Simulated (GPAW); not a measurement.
**Quasiparticle gap of GeS (puckered monolayer (GeS type)) in GPAW**

Wanted: ground state, empty states, screening and self-energy for GeS (puckered monolayer (GeS type)).

Method: LDA and many-body steps on it, plane waves, in GPAW 26.7.0.

### 1. The starting structure

The cell holds 4 atoms: 2 Ge and 2 S. Its edges and angles: a = 4.031 Å, b = 3.359 Å, c = 13.200 Å, α = 90.0°, β = 90.0°, γ = 90.0°. Vacuum lies along c.

The start is a generated structure, not a measured one.

### 2. Relaxation

This step: GPAW 26.7.0; DFT, LDA, plane waves, PAW.

Gaps follow bond lengths, so the structure is brought to rest first.

run.py reads:

```python
import json
import numpy as np
from gpaw.mpi import world
from ase import Atoms
from ase.constraints import FixSymmetry
from ase.filters import FrechetCellFilter
from ase.optimize import BFGS
from gpaw import GPAW, PW, FermiDirac

atoms = Atoms(['Ge', 'S', 'Ge', 'S'],
    cell=[[4.0308767100, 0.0000000000, 0.0000000000],
      [0.0000000000, 3.3590639250, 0.0000000000],
      [0.0000000000, 0.0000000000, 13.2000000000]],
    scaled_positions=[[0.1000000000, 0.0000000000, 0.5848248467],
      [0.5000000000, 0.5000000000, 0.5712528712],
      [0.6000000000, 0.5000000000, 0.4151751533],
      [0.0000000000, 0.0000000000, 0.4287471288]],
    pbc=(True, True, False))
atoms.set_constraint(FixSymmetry(atoms))
atoms.calc = GPAW(mode=PW(550),
    xc='LDA',
    kpts={'size': (8, 8, 1), 'gamma': True},
    occupations=FermiDirac(0.02),
    convergence={'density': 1e-5},
    txt='relax.txt')
steps = []
opt = BFGS(FrechetCellFilter(atoms, mask=[1, 1, 0, 0, 0, 1]), logfile='bfgs.log')
opt.attach(lambda: steps.append([atoms.get_potential_energy(), atoms.cell[:], atoms.positions.copy(), atoms.get_forces()]))
converged = opt.run(fmax=0.03, steps=50)
res = {'converged': bool(converged), 'steps': steps, 'cell': atoms.cell[:], 'frac': atoms.get_scaled_positions()}

if world.rank == 0:
    with open('result.json', 'w') as f:
        json.dump(res, f, default=lambda x: x.tolist())
```

Started as:

```bash
$ mpirun -n 4 gpaw python run.py
```

Numbers of over 12 decimals in the logs are rounded to 6 here.

The program printed:

```text
Step     Time          Energy          fmax
BFGS:    0       -19.321771        3.669379
BFGS:    1       -19.939451        1.908638
BFGS:    2       -20.304898        1.012824
[...]
BFGS:   18       -20.471678        0.071163
BFGS:   19       -20.473373        0.015862
```

The job ended after 3.4 min (4 MPI ranks of Arm Neoverse V1, shared host; peak memory 1.2 GiB).

Step by step:

| step | energy less that of the first step (eV) | largest force (eV/Å) |
| --- | --- | --- |
| 1 | 0.0000 | 3.6694 |
| 2 | -0.6177 | 1.9084 |
| 3 | -0.9831 | 0.5421 |
| 4 | -1.0630 | 0.1116 |
| 5 | -1.0805 | 0.2113 |
| 6 | -1.0910 | 0.2857 |
| 7 | -1.1082 | 0.3157 |
| 8 | -1.1241 | 0.2363 |
| 9 | -1.1320 | 0.0968 |
| 10 | -1.1332 | 0.0508 |
| 11 | -1.1335 | 0.0494 |
| 12 | -1.1340 | 0.0561 |
| 13 | -1.1350 | 0.0736 |
| 14 | -1.1368 | 0.1062 |
| 15 | -1.1395 | 0.1365 |
| 16 | -1.1427 | 0.1448 |
| 17 | -1.1453 | 0.1264 |
| 18 | -1.1472 | 0.1005 |
| 19 | -1.1499 | 0.0668 |
| 20 | -1.1516 | 0.0159 |

The atoms that moved most (Å):

| atom | dx | dy | dz | length |
| --- | --- | --- | --- | --- |
| S2 | 0.048 | 0.000 | 0.208 | 0.214 |
| S4 | 0.048 | 0.000 | -0.208 | 0.214 |
| Ge1 | -0.048 | 0.000 | 0.080 | 0.094 |
| Ge3 | -0.048 | 0.000 | -0.080 | 0.094 |

The relaxed structure:

```xyz
4
Lattice="3.9311 0.0000 0.0000 0.0000 3.7195 0.0000 0.0000 0.0000 13.2000" Properties=species:S:1:pos:R:3
Ge    0.3449    0.0000    7.8002
S     2.0135    1.8598    7.7490
Ge    2.3105    1.8598    5.3998
S     0.0480    0.0000    5.4510
```

### 3. Ground state

The ground-state density comes first.

run.py reads:

```python
import json
import numpy as np
from gpaw.mpi import world
from ase import Atoms
from gpaw import GPAW, PW, FermiDirac

atoms = Atoms(['Ge', 'S', 'Ge', 'S'],
    cell=[[3.9310587423, 0.0000000000, 0.0000000000],
      [0.0000000000, 3.7195259579, 0.0000000000],
      [0.0000000000, 0.0000000000, 13.2000000000]],
    scaled_positions=[[0.0877498439, 0.0000000000, 0.5909231879],
      [0.5122083599, 0.5000000000, 0.5870428936],
      [0.5877498439, 0.5000000000, 0.4090768121],
      [0.0122083599, 0.0000000000, 0.4129571064]],
    pbc=(True, True, False))
calc = GPAW(mode=PW(450),
    xc='LDA',
    kpts={'size': (8, 10, 1), 'gamma': True},
    occupations=FermiDirac(0.001),
    nbands=-8,
    convergence={'density': 1e-6, 'bands': -3},
    maxiter=100,
    txt='gs.txt')
atoms.calc = calc
res = {'energy': atoms.get_potential_energy()}
kpts = calc.get_ibz_k_points()
res['kpts'] = kpts
res['eigenvalues'] = [calc.get_eigenvalues(kpt=k) for k in range(len(kpts))]
res['n_electrons'] = calc.get_number_of_electrons()
calc.write('gs.gpw')

if world.rank == 0:
    with open('result.json', 'w') as f:
        json.dump(res, f, default=lambda x: x.tolist())
```

Started as:

```bash
$ mpirun -n 4 gpaw python run.py
```

The program printed:

```text
__  _  _
 | _ |_)|_||  |
 |__||  | ||/\| - 26.7.0

Input parameters:
  mode=PW(ecut=450.000000),
  convergence={'density': 1e-06, 'bands': -3},
  kpts=MonkhorstPack(size=(8, 10, 1), gamma=True),
  maxiter=100,
  nbands=-8,
  occupations=Occupations(name='fermi-dirac', width=0.001, fixmagmom=False),
  xc=XC(name='LDA')
  [... matrices ...]
Diagonalizing LCAO Hamiltonian
Converting LCAO to pw mode
   .---------.
  /|         |
 * |         |
 | |         |
 | |         |
 | |         |
 | |         |
 | |         |
 | |   S     |
 |Ge         |
 | |    Ge   |
 S |         |
 | |         |
 | |         |
 | |         |
 | |         |
 | .---------.
 |/         /
 *---------*

Atoms  # Å, Bohr magnetons
|   | symbol |        x |        y |        z |    initial magnetic moments |
| 0 |     Ge | 0.344950 | 0.000000 | 7.800186 | ( 0.0000,  0.0000,  0.0000) |
| 1 |      S | 2.013521 | 1.859763 | 7.748966 | ( 0.0000,  0.0000,  0.0000) |
| 2 |     Ge | 2.310479 | 1.859763 | 5.399814 | ( 0.0000,  0.0000,  0.0000) |
| 3 |      S | 0.047992 | 0.000000 | 5.451034 | ( 0.0000,  0.0000,  0.0000) |

Unit cell  # Å
| periodic |        x |        y |         z |   lengths |    angles |
|      yes | 3.931059 | 0.000000 |  0.000000 |  3.931059 | 90.000000 |
|      yes | 0.000000 | 3.719526 |  0.000000 |  3.719526 | 90.000000 |
|       no | 0.000000 | 0.000000 | 13.200000 | 13.200000 | 90.000000 |

Number of symmetries: 2
Symmetry operations  # r_c * U_cc + t_c -> r_c
|   | kind |            matrix            |
| 0 |  E   |  1, 0, 0,  0, 1, 0,  0, 0, 1 |
| 1 |  σ   |  1, 0, 0,  0,-1, 0,  0, 0, 1 |

BZ-sampling:
  Number of BZ points: 80
  Number of IBZ points: 30

  Monkhorst-Pack size: [8, 10, 1]
  Monkhorst-Pack shift: [0.0625, 0.05, 0.0]

K-points  # in reciprocal-cell coordinates
|     |                                coordinates |     weight |
|   0 | (  0.00000000,   0.00000000,   0.00000000) | 0.01250000 |
|   1 | (  0.00000000,   0.10000000,   0.00000000) | 0.02500000 |
|   2 | (  0.00000000,   0.20000000,   0.00000000) | 0.02500000 |
|   3 | (  0.00000000,   0.30000000,   0.00000000) | 0.02500000 |
|   4 | (  0.00000000,   0.40000000,   0.00000000) | 0.02500000 |
|   5 | (  0.00000000,   0.50000000,   0.00000000) | 0.01250000 |
|   6 | (  0.12500000,   0.00000000,   0.00000000) | 0.02500000 |
|   7 | (  0.12500000,   0.10000000,   0.00000000) | 0.05000000 |
|   8 | (  0.12500000,   0.20000000,   0.00000000) | 0.05000000 |
|   9 | (  0.12500000,   0.30000000,   0.00000000) | 0.05000000 |
| ... |                                            |            |
|  29 | (  0.50000000,   0.50000000,   0.00000000) | 0.01250000 |

Plane wave coefficients: 4225
Cutoff: 450.000000 eV

Spin-components: 1 (collinear spins)
Bands:           18
Projectors:      20
Spin-degeneracy: 2
Datatype:        complex128

  Storage: CPU
  Wave functions: 36_504_000 bytes (9_126_000 per core)
  Projectors: 46_644_000 bytes (11_661_000 per core)
  [... matrices ...]
Parallelization:
  kpt:    4
  domain: 1
  band:   1

Density:
  Valence electrons: 20.0
  Components: 1
  Grid points: [20 20 70]
  Charge: 0.0  # |e|

Potential:
  Grid points: [20 20 70]

species:
  Ge:
    name:    Germanium
    Z:       32.0
    valence: 4
    core:    28
    charge:  0.0  # [|e|]
    compensation charges:
      type: gauss
      rc: 0.32  # [Å]
      lmax: 2
    cutoffs:
      filter: 1.77  # [Å]
      core: 3.42  # [Å]
    projectors
    | kind |    occ | energy [eV] | rcut [Å] |
    |   4s |  2.000 |     -11.940 |    1.005 |
    |   4p |  2.000 |      -4.047 |    1.005 |
    |    s |        |      15.272 |    1.005 |
    |    p |        |      23.164 |    1.005 |
    |    d |        |       0.000 |    1.005 |

    Using partial waves for Ge as LCAO basis

  S:
    name:    Sulfur
    Z:       16.0
    valence: 6
    core:    10
    charge:  0.0  # [|e|]
    compensation charges:
      type: gauss
      rc: 0.24  # [Å]
      lmax: 2
    cutoffs:
      filter: 1.77  # [Å]
      core: 1.66  # [Å]
    projectors
    | kind |    occ | energy [eV] | rcut [Å] |
    |   3s |  2.000 |     -17.278 |    0.974 |
    |   3p |  4.000 |      -7.106 |    0.979 |
    |    s |        |       9.933 |    0.974 |
    |    p |        |      20.105 |    0.979 |
    |    d |        |       0.000 |    0.900 |

    Using partial waves for S as LCAO basis

Reference energy: -135684.803315  # eV

eigensolver:
  PPCG
  Converge bands: -3
  niter=2

density mixing:
  MSR1-Mixer
  Pratt-step length: 0.05
  Maximum mixing coefficient: 0.75
  Old densities: 10
  SVD Regularization: 0.005
  Good broyden scale: 1.0
  Trust region scale: 1.0
  Backstep threshold: 4.0
  History deletion threshold: 6.0
  Fourier metric: weight=20.0, sigma=0.015

occupation numbers:
  Fermi-Dirac:
    width: 0.0010  # eV

poisson solver:
  ecut: 3600.000000  # eV

xc functional:
  name: None

Initialization done in: 0.921 s

convergence criteria:
- Maximum integral of absolute [dens]ity change: 1e-06 electrons / valence electron
- Maximum [total energy] change in last 3 cyles: 0.0005 eV / valence electron
- Maximum integral of absolute [eigenst]ate change: 4e-08 eV^2 / valence electron
maximum number of iterations: 100

SCF iterations
|iter     |     time |      energy | eigst |  dens |
|iter:   1|  |  -20.850716 | +0.50 |       |
|iter:   2|  |  -20.784620 | -0.75 | -1.00 |
|iter:   3|  |  -20.476663 | -1.30 | -1.05 |
|iter:   4|  |  -20.463177 | -2.15 | -1.54 |
|iter:   5|  |  -20.460610 | -2.88 | -2.03 |
|iter:   6|  |  -20.460185c| -3.88 | -2.42 |
|iter:   7|  |  -20.460219c| -4.58 | -3.18 |
|iter:   8|  |  -20.460179c| -5.05 | -3.23 |
|iter:   9|  |  -20.460179c| -6.29 | -3.82 |
|iter:  10|  |  -20.460179c| -7.46c| -4.52 |
|iter:  11|  |  -20.460179c| -7.67c| -5.00 |
|iter:  12|  |  -20.460179c| -8.20c| -5.54 |
|iter:  13|  |  -20.460179c| -8.51c| -6.02c|

Converged in 13 steps
SCF loop duration: 8.966 s (0.690 s/step)
Energy contributions relative to reference atoms: (reference = -135684.803315)
  [... matrices ...]
Energy contributions:
  Kinetic:          30.261774
  Coulomb:         -29.737479
  Zero:              0.084558
  External:          0.000000
  Xc:              -21.069032
  Entropy:          -0.000000
  Spinorbit:         0.000000
  ----------------------------
  Free energy:     -20.460179
  Extrapolated:    -20.460179

dipole moment: (-18.856472, -24.197556, 0.000831)  # |e|*Ang

Fermi level: 0.204
Eigenvalues  # (at kpt = [0.000, 0.000, 0.000])
| band index |      eig [eV] | occ [0-2] |
|          0 |       -15.102 |     2.000 |
|        ... |               |           |
|          2 |        -7.773 |     2.000 |
|          3 |        -5.718 |     2.000 |
|          4 |        -4.486 |     2.000 |
|          5 |        -4.365 |     2.000 |
|          6 |        -4.155 |     2.000 |
|          7 |        -2.540 |     2.000 |
|          8 |        -2.529 |     2.000 |
|          9 |        -0.841 |     2.000 |
|         10 |         1.161 |     0.000 |
|         11 |         2.483 |     0.000 |
|         12 |         3.613 |     0.000 |
|         13 |         3.780 |     0.000 |
|         14 |         4.445 |     0.000 |
|         15 |         5.461 |     0.000 |
|         16 |         5.597 |     0.000 |
|         17 |         6.004 |     0.000 |

Gap: 1.147 eV
Transition (v -> c):
  (s=0, k=18, n=9, [0.38, 0.00, 0.00]) -> (s=0, k=4, n=10, [0.00, 0.40, 0.00])
Direct/indirect transitions are different
Direct gap: 1.317 eV
Transition at: (s=0, k=18, n=9, [0.38, 0.00, 0.00])
vacuum-level: 4.447  # V
# Writing to gs.gpw (mode='')
  [... matrices ...]
```

It took 12 s on 4 MPI ranks; peak memory 0.75 GiB; 46 s of CPU time.

Numbers from this step:

```yaml
total_energy: -20.46 eV
gap: 1.147 eV
k_of_the_valence_top: 0.375, 0, 0
k_of_the_conduction_bottom: 0, 0.4, 0
least_direct_gap: 1.317 eV
```

The gap is indirect, with the least direct gap 0.17 eV higher.

### 4. Empty states on the mesh, 6×6×1 mesh, 213 bands

The sums over transitions need many empty states on a uniform mesh; this step solves for them.

run.py reads:

```python
import json
import numpy as np
from gpaw.mpi import world
from gpaw import GPAW

calc = GPAW('gs.gpw').fixed_density(kpts={'size': (6, 6, 1), 'gamma': True},
    nbands=248,
    convergence={'bands': 213},
    txt='nscf.txt')
calc.write('full.gpw', mode='all')
res = {}
kpts = calc.get_ibz_k_points()
res['kpts'] = kpts
res['eigenvalues'] = [calc.get_eigenvalues(kpt=k) for k in range(len(kpts))]
res['n_electrons'] = calc.get_number_of_electrons()

if world.rank == 0:
    with open('result.json', 'w') as f:
        json.dump(res, f, default=lambda x: x.tolist())
```

Started as:

```bash
$ mpirun -n 4 gpaw python run.py
```

The program printed:

```text
Diagonalizing LCAO Hamiltonian
Converting LCAO to pw mode
convergence criteria:
- Maximum integral of absolute [eigenst]ate change: 4e-08 eV^2 / valence electron
maximum number of iterations: 100

SCF iterations
|iter     |     time |      energy | eigst |  dens |
|iter:   1|  |             | +4.46 |       |
|iter:   2|  |             | +3.27 |       |
|iter:   3|  |             | +2.14 |       |
[...]
|iter:  14|  |             | -6.82 |       |
|iter:  15|  |             | -7.23 |       |
|iter:  16|  |             | -7.53c|       |
SCF steps: 16
  __  _  _
 | _ |_)|_||  |
 |__||  | ||/\| - 26.7.0

Input parameters:
  mode=PW(ecut=450.000000),
  convergence={'bands': 213},
  gpts=array([20, 20, 70]),
  kpts=MonkhorstPack(size=(6, 6, 1), gamma=True),
  maxiter=100,
  nbands=248,
  occupations=Occupations(name='fermi-dirac', width=0.001, fixmagmom=False),
  parallel={},
  xc=XC(name='LDA')
# Writing to full.gpw (mode='all')
  [... matrices ...]

timing:  # [seconds]
  Total: 0.097  # ━━━━━━━━━━━━━━━━━━━━━━━━━━━━━━━━━━━━━━━━━━━━━━━━━━━━━━━━━━━
```

Run time: 2.3 min. Hardware: 4 MPI ranks; peak memory 1.2 GiB.

This step gave:

* gap: 1.495 eV
* k of the valence top: 0.3333, 0, 0
* k of the conduction bottom: 0, 0, 0
* least direct gap: 1.674 eV
* k points computed: 16
* lowest point of the top converged band, above the valence top: 56.8210 eV

On this mesh the gap is 1.495 eV. The earlier step found 1.147 eV, so this mesh misses an edge.

[end of part 1 of 2]

[Paths, hosts, dates, memory and timing lines, banners, echoed tables and standing remarks are left out of the program output.]

[Logs are printed without paths, hosts, clocks, repeated set-up lines and the standing remarks that a program may print on its own settings, such as how far it seeks lower states.]

[Runs of the session that timed out or met a known fault of the program may be left out.]

[Hosts, paths, dates, database ids (printed as entryN), source tags and the programs' standing remarks are cut or masked in the printed files.]
